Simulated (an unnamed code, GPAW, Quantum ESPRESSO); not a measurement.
# Effective band structure of Nb5W (W on 17 % of the Nb sites, one arrangement), part 3 of 7

How much of the parent's band structure survives the second element in Nb5W (W on 17 % of the Nb sites, one arrangement)? Spin–orbit coupling is left out of the bands unless a step names it.

unnamed code, Quantum ESPRESSO 7.5 and GPAW 26.7.0; DFT, PBE, plane-wave PAW, default files, scalar-relativistic (the session's first sound run).

So far. Step 2 (Effective bands): The largest force component on a free atom is 0.031 eV/Å, a little over the usual target of 0.03 eV/Å. At the Fermi level the DOS is 19.15 states/eV a cell, and on the broadened curves Nb 4d holds 72 % of the total there.

The structure was built from a prototype and need not be the compound's stable phase.

## 4. Quantum ESPRESSO: self-consistent run

This step: DFT, PBE, plane waves, ultrasoft GBRV pseudopotentials, scalar-relativistic (Quantum ESPRESSO 7.5).

The main run's cell is run in Quantum ESPRESSO, with other potentials, to see which digits hang on the program.

File scf.in:

```
&control
  calculation = 'scf'
  prefix = 'pes'
  outdir = './tmp'
  pseudo_dir = './pp'
  tprnfor = .true.
  tstress = .true.
/
&system
  ibrav = 0
  nat = 12
  ntyp = 2
  ecutwfc = 40.0
  ecutrho = 200.0
  occupations = 'smearing'
  nbnd = 93
  smearing = 'fd'
  degauss = 0.00367
/
&electrons
  conv_thr = 7.2e-08
  mixing_beta = 0.5
  electron_maxstep = 120
/
ATOMIC_SPECIES
W 183.8400 w_pbe_v1.2.uspp.F.UPF
Nb 92.9064 nb_pbe_v1.uspp.F.UPF
CELL_PARAMETERS angstrom
 -4.208750000 0.000000000 4.208750000
 -4.208750000 0.000000000 -4.208750000
 -2.104375000 -6.313125000 0.000000000
ATOMIC_POSITIONS crystal
W 0.333333333 0.833333333 0.666666667
Nb 0.164393318 0.664393319 0.342602100
Nb 0.002273348 0.502273348 -0.009268766
Nb 0.333333333 0.333333333 0.666666667
Nb 0.166123598 0.166123598 0.335718112
Nb 0.000543069 0.000543069 -0.002384778
Nb 0.833333333 0.833333333 0.666666667
Nb 0.666123598 0.666123598 0.335718112
Nb 0.500543068 0.500543068 -0.002384778
W 0.833333333 0.333333333 0.666666667
Nb 0.664393319 0.164393318 0.342602100
Nb 0.502273348 0.002273348 -0.009268766
K_POINTS automatic
6 6 6 0 0 0
```

Started as:

```console
> OMP_NUM_THREADS=1 mpirun -n 8 pw.x -nk 8 -in scf.in > scf.out
```

The program printed:

```text
Program PWSCF v.7.5 starts

     This program is part of the open-source Quantum ESPRESSO suite
     for quantum simulation of materials; please cite
         "P. Giannozzi et al., J. Phys.:Condens. Matter 21 395502 (2009);
         "P. Giannozzi et al., J. Phys.:Condens. Matter 29 465901 (2017);
         "P. Giannozzi et al., J. Chem. Phys. 152 154105 (2020);
          URL
     in publications or presentations arising from this work. More details at

     Parallel version (MPI & OpenMP), running on       8 processor cores
     Number of MPI processes:                 8
     Threads/MPI process:                     1

     MPI processes distributed on     1 nodes
     40421 MiB available memory on the printing compute node when the environment starts

     Current dimensions of program PWSCF are:
     Max number of different atomic species (ntypx) = 10
     Max number of k-points (npk) =  40000
     Max angular momentum in pseudopotentials (lmaxx) =  4
     Found identity + (  0.5000 -0.5000  0.0000) symmetry
     This is a supercell, fractional translations are disabled
     Message from routine setup:
     using ibrav=0 with symmetry is DISCOURAGED, use correct ibrav instead

     K-points division:     npool     =       8
     Subspace diagonalization in iterative solution of the eigenvalue problem:
     a serial algorithm will be used

     G-vector sticks info
     --------------------
     sticks:   dense  smooth     PW     G-vecs:    dense   smooth      PW
     Sum        2017    1609    481                72055    51565    8073

     Using Slab Decomposition

     bravais-lattice index     =            0
     lattice parameter (alat)  =      11.2478  a.u.
     unit-cell volume          =    1509.3058 (a.u.)^3
     number of atoms/cell      =           12
     number of atomic types    =            2
     number of electrons       =       158.00
     number of Kohn-Sham states=           93
     kinetic-energy cutoff     =      40.0000  Ry
     charge density cutoff     =     200.0000  Ry
     scf convergence threshold =      7.2E-08
     mixing beta               =       0.5000
     number of iterations used =            8  plain     mixing
     Exchange-correlation= SLA  PW   PBE  PBE
                           (   1   4   3   4   0   0   0)

     celldm(1)=  11.247785  celldm(2)=   0.000000  celldm(3)=   0.000000
     celldm(4)=   0.000000  celldm(5)=   0.000000  celldm(6)=   0.000000

     crystal axes: (cart. coord. in units of alat)
               a(1) = (  -0.707107   0.000000   0.707107 )
               a(2) = (  -0.707107   0.000000  -0.707107 )
               a(3) = (  -0.353553  -1.060660   0.000000 )

     reciprocal axes: (cart. coord. in units 2 pi/alat)
               b(1) = ( -0.707107  0.235702  0.707107 )
               b(2) = ( -0.707107  0.235702 -0.707107 )
               b(3) = ( -0.000000 -0.942809  0.000000 )

     PseudoPot. # 1 for W  read from file:
     ./pp/w_pbe_v1.2.uspp.F.UPF
     Pseudo is Ultrasoft + core correction, Zval = 14.0
     Generated by new atomic code, or converted to UPF format
     Using radial grid of  923 points,  8 beta functions with:
                l(1) =   0
                l(2) =   0
                l(3) =   0
                l(4) =   1
                l(5) =   1
                l(6) =   2
                l(7) =   2
                l(8) =   3
     Q(r) pseudized with  6 coefficients,  rinner =    1.350   1.350   1.350
                                                       1.350   1.350   1.350
                                                       1.350

     PseudoPot. # 2 for Nb read from file:
     ./pp/nb_pbe_v1.uspp.F.UPF
     Pseudo is Ultrasoft + core correction, Zval = 13.0
     Generated by new atomic code, or converted to UPF format
     Using radial grid of  887 points,  6 beta functions with:
                l(1) =   0
                l(2) =   0
                l(3) =   1
                l(4) =   1
                l(5) =   2
                l(6) =   2
     Q(r) pseudized with  6 coefficients,  rinner =    1.000   1.000   1.000
                                                       1.000   1.000

     atomic species   valence    mass     pseudopotential
     W                14.00   183.84000     W ( 1.00)
     Nb               13.00    92.90640     Nb( 1.00)

      2 Sym. Ops. (no inversion) found

   Cartesian axes

     site n.     atom                  positions (alat units)
         1        W      tau(   1) = (  -1.0606602  -0.7071068  -0.3535534  )
         2        Nb     tau(   2) = (  -0.7071688  -0.3633844  -0.3535534  )
         3        Nb     tau(   3) = (  -0.3534914   0.0098310  -0.3535534  )
         4        Nb     tau(   4) = (  -0.7071068  -0.7071068   0.0000000  )
         5        Nb     tau(   5) = (  -0.3536285  -0.3560828  -0.0000000  )
         6        Nb     tau(   6) = (   0.0000751   0.0025294  -0.0000000  )
         7        Nb     tau(   7) = (  -1.4142136  -0.7071068   0.0000000  )
         8        Nb     tau(   8) = (  -1.0607353  -0.3560828   0.0000000  )
         9        Nb     tau(   9) = (  -0.7070316   0.0025294  -0.0000000  )
        10        W      tau(  10) = (  -1.0606602  -0.7071068   0.3535534  )
        11        Nb     tau(  11) = (  -0.7071688  -0.3633844   0.3535534  )
        12        Nb     tau(  12) = (  -0.3534914   0.0098310   0.3535534  )

     number of k points=    68  Fermi-Dirac smearing, width (Ry)=  0.0037
                       cart. coord. in units 2pi/alat
        k(    1) = (  -0.0000000   0.0000000   0.0000000), wk =   0.0092593
        k(    2) = (  -0.0000000  -0.1571348   0.0000000), wk =   0.0185185
        k(    3) = (  -0.0000000  -0.3142697   0.0000000), wk =   0.0185185
        k(    4) = (   0.0000000   0.4714045   0.0000000), wk =   0.0092593
        k(    5) = (  -0.1178511   0.0392837  -0.1178511), wk =   0.0370370
        k(    6) = (  -0.1178511  -0.1178511  -0.1178511), wk =   0.0370370
        k(    7) = (  -0.1178511  -0.2749860  -0.1178511), wk =   0.0370370
        k(    8) = (  -0.1178511   0.5106882  -0.1178511), wk =   0.0370370
        k(    9) = (  -0.1178511   0.3535534  -0.1178511), wk =   0.0370370
        k(   10) = (  -0.1178511   0.1964186  -0.1178511), wk =   0.0370370
        k(   11) = (  -0.2357023   0.0785674  -0.2357023), wk =   0.0370370
        k(   12) = (  -0.2357023  -0.0785674  -0.2357023), wk =   0.0370370
        k(   13) = (  -0.2357023  -0.2357023  -0.2357023), wk =   0.0370370
        k(   14) = (  -0.2357023   0.5499719  -0.2357023), wk =   0.0370370
[...]
k =-0.2357 0.0786-0.0000 (  6450 PWs)   bands (ev):

[...]
k =-0.2357-0.0786-0.0000 (  6432 PWs)   bands (ev):

[...]
k =-0.2357-0.2357-0.0000 (  6461 PWs)   bands (ev):

[...]
k =-0.2357 0.5500-0.0000 (  6443 PWs)   bands (ev):

[...]
k =-0.2357 0.3928-0.0000 (  6461 PWs)   bands (ev):

[...]
k =-0.2357 0.2357-0.0000 (  6457 PWs)   bands (ev):

[...]
k =-0.3536 0.1179-0.1179 (  6455 PWs)   bands (ev):

[...]
k =-0.3536-0.0393-0.1179 (  6449 PWs)   bands (ev):

[...]
k =-0.3536-0.1964-0.1179 (  6428 PWs)   bands (ev):

[...]
k =-0.3536 0.5893-0.1179 (  6446 PWs)   bands (ev):

[...]
k =-0.3536 0.4321-0.1179 (  6449 PWs)   bands (ev):

[...]
k =-0.3536 0.2750-0.1179 (  6452 PWs)   bands (ev):

[...]
k = 0.2357-0.0786 0.4714 (  6464 PWs)   bands (ev):

[...]
k = 0.2357-0.2357 0.4714 (  6463 PWs)   bands (ev):

[...]
k = 0.2357-0.3928 0.4714 (  6453 PWs)   bands (ev):

[...]
k = 0.2357 0.3928 0.4714 (  6447 PWs)   bands (ev):

[...]
k = 0.2357 0.2357 0.4714 (  6439 PWs)   bands (ev):

[...]
k = 0.2357 0.0786 0.4714 (  6458 PWs)   bands (ev):

[...]
k = 0.1179-0.0393 0.3536 (  6447 PWs)   bands (ev):

[...]
k = 0.1179-0.1964 0.3536 (  6439 PWs)   bands (ev):

[...]
k = 0.1179-0.3536 0.3536 (  6460 PWs)   bands (ev):

[...]
k = 0.1179 0.4321 0.3536 (  6451 PWs)   bands (ev):

[...]
k = 0.1179 0.2750 0.3536 (  6441 PWs)   bands (ev):

[...]
k = 0.1179 0.1179 0.3536 (  6441 PWs)   bands (ev):

[...]
k =-0.0000 0.0000 0.2357 (  6446 PWs)   bands (ev):

[...]
k =-0.0000-0.1571 0.2357 (  6449 PWs)   bands (ev):

[...]
k =-0.0000-0.3143 0.2357 (  6451 PWs)   bands (ev):

[...]
k =-0.0000 0.4714 0.2357 (  6442 PWs)   bands (ev):

[...]
k =-0.4714 0.1571-0.0000 (  6449 PWs)   bands (ev):

[...]
k =-0.4714-0.0000-0.0000 (  6434 PWs)   bands (ev):

[...]
k =-0.4714-0.1571-0.0000 (  6415 PWs)   bands (ev):

[...]
k =-0.4714 0.6285-0.0000 (  6420 PWs)   bands (ev):

[...]
k =-0.4714 0.4714-0.0000 (  6424 PWs)   bands (ev):

[...]
k =-0.4714 0.3143-0.0000 (  6454 PWs)   bands (ev):

[...]
k = 0.1179-0.0393 0.5893 (  6449 PWs)   bands (ev):

[...]
k = 0.1179-0.1964 0.5893 (  6438 PWs)   bands (ev):

[...]
k = 0.1179-0.3536 0.5893 (  6440 PWs)   bands (ev):

[...]
k = 0.1179 0.4321 0.5893 (  6433 PWs)   bands (ev):

[...]
k = 0.1179 0.2750 0.5893 (  6444 PWs)   bands (ev):

[...]
k = 0.1179 0.1179 0.5893 (  6448 PWs)   bands (ev):

[...]
k = 0.0000-0.0000 0.4714 (  6430 PWs)   bands (ev):

[...]
18.9555  19.0294  19.4347  19.5614  19.6817

          k = 0.0000-0.1571 0.4714 (  6433 PWs)   bands (ev):

[...]
19.0527  19.1763  19.4174  19.4467  19.5535

          k = 0.0000-0.3143 0.4714 (  6436 PWs)   bands (ev):

[...]
19.0534  19.0801  19.3676  19.3691  19.4175

          k = 0.0000 0.4714 0.4714 (  6428 PWs)   bands (ev):

[...]
18.9571  18.9857  19.0641  19.2072  19.4341

          k = 0.7071-0.2357 0.0000 (  6436 PWs)   bands (ev):

[...]
19.4173  19.5014  19.5183  19.5394  19.6192

          k = 0.7071-0.3928 0.0000 (  6445 PWs)   bands (ev):

[...]
19.4863  19.5022  19.5240  19.5569  19.5643

          k = 0.7071-0.5500 0.0000 (  6425 PWs)   bands (ev):

[...]
19.4865  19.5179  19.5221  19.5245  19.5567

          k = 0.7071 0.2357 0.0000 (  6412 PWs)   bands (ev):

[...]
-13.1799 -13.1791 -13.1726 -13.0989 -13.0532 -13.0407 -13.0371 -13.0212
   -12.9409 -12.8852 -12.8600 -12.8430 -12.8415 -12.8348 -12.8191 -12.8078
   -12.8035 -12.6978 -12.6892 -12.6873 -12.6275 -12.5969 -12.5826 -12.5748
    13.4285  13.7243  14.0151  14.5711  14.7315  14.7335  14.9393  15.0663
    15.0923  15.2330  15.2332  15.3307  15.6998  15.9268  15.9359  16.1365
    16.1396  16.1552  16.1714  16.3223  16.3240  16.3279  16.4287  16.5298
    16.5948  16.6019  16.6459  16.6633  16.7117  16.7224  17.0081  17.1992
    17.2218  17.2870  17.6389  17.9030  18.8518  19.0538  19.0668  19.3080
    19.3285  19.3809  19.4734  19.5391  19.5535

     the Fermi energy is    17.7571 ev

!    total energy              =   -1497.27401627 Ry
     estimated scf accuracy    <       0.00000005 Ry
     smearing contrib. (-TS)   =      -0.01143428 Ry
     internal energy E=F+TS    =   -1497.26258199 Ry

     The total energy is F=E-TS. E is the sum of the following terms:
     one-electron contribution =    -223.22875307 Ry
     hartree contribution      =     190.79043218 Ry
     xc contribution           =    -266.15874684 Ry
     ewald contribution        =   -1198.66551427 Ry

     convergence has been achieved in  18 iterations

     negative rho (up, down):  1.351E-01 0.000E+00

     Forces acting on atoms (cartesian axes, Ry/au):

     atom    1 type  1   force =    -0.00000041   -0.00000953   -0.00002365
     atom    2 type  2   force =    -0.00007275   -0.00112603    0.00000842
     atom    3 type  2   force =     0.00007395    0.00113260    0.00000944
     atom    4 type  2   force =     0.00000664   -0.00000280   -0.00000000
     atom    5 type  2   force =    -0.00003300    0.00123260    0.00000000
     atom    6 type  2   force =     0.00001556   -0.00122824   -0.00000000
     atom    7 type  2   force =    -0.00000853   -0.00000219    0.00000000
     atom    8 type  2   force =    -0.00001648    0.00123924   -0.00000000
     atom    9 type  2   force =     0.00003423   -0.00123269   -0.00000000
     atom   10 type  1   force =    -0.00000041   -0.00000953    0.00002365
     atom   11 type  2   force =    -0.00007275   -0.00112603   -0.00000842
     atom   12 type  2   force =     0.00007395    0.00113260   -0.00000944

     Total force =     0.003348     Total SCF correction =     0.000796
     SCF correction compared to forces is large: reduce conv_thr to get better values

     Computing stress (Cartesian axis) and pressure

     negative rho (up, down):  1.351E-01 0.000E+00
          total   stress  (Ry/bohr**3)                   (kbar)     P=      -34.96
  -0.00021694  -0.00000190   0.00000000          -31.91       -0.28        0.00
  -0.00000190  -0.00031277   0.00000000           -0.28      -46.01        0.00
   0.00000000  -0.00000000  -0.00018328            0.00       -0.00      -26.96

     XML data file, charge density, pseudopotentials, collected wavefunctions

     Called by init_run:

     Called by electrons:

     Called by c_bands:

     Called by *egterg:

     Called by h_psi:

     General routines

     Parallel routines

=------------------------------------------------------------------------------=
   JOB DONE.
=------------------------------------------------------------------------------=
```

Numbers from this step:

* free energy: -20371.4508 eV
* Fermi energy: 17.76 eV
* pressure: -3.496 GPa

The run ends at a pressure of -3.50 GPa, with forces up to 0.032 eV/Å.

(Continued in part 4 of 7.)

[Logs are printed without paths, hosts, clocks, repeated set-up lines and the standing remarks that a program may print on its own settings, such as how far it seeks lower states.]

[Hosts, paths, dates, database ids (printed as entryN), source tags and the programs' standing remarks are cut or masked in the printed files.]

[Maps of the electrostatic potential energy from the unnamed code leave out the sawtooth potential of an applied field or a dipole correction, so their vacuum need not be flat; work functions include it.]
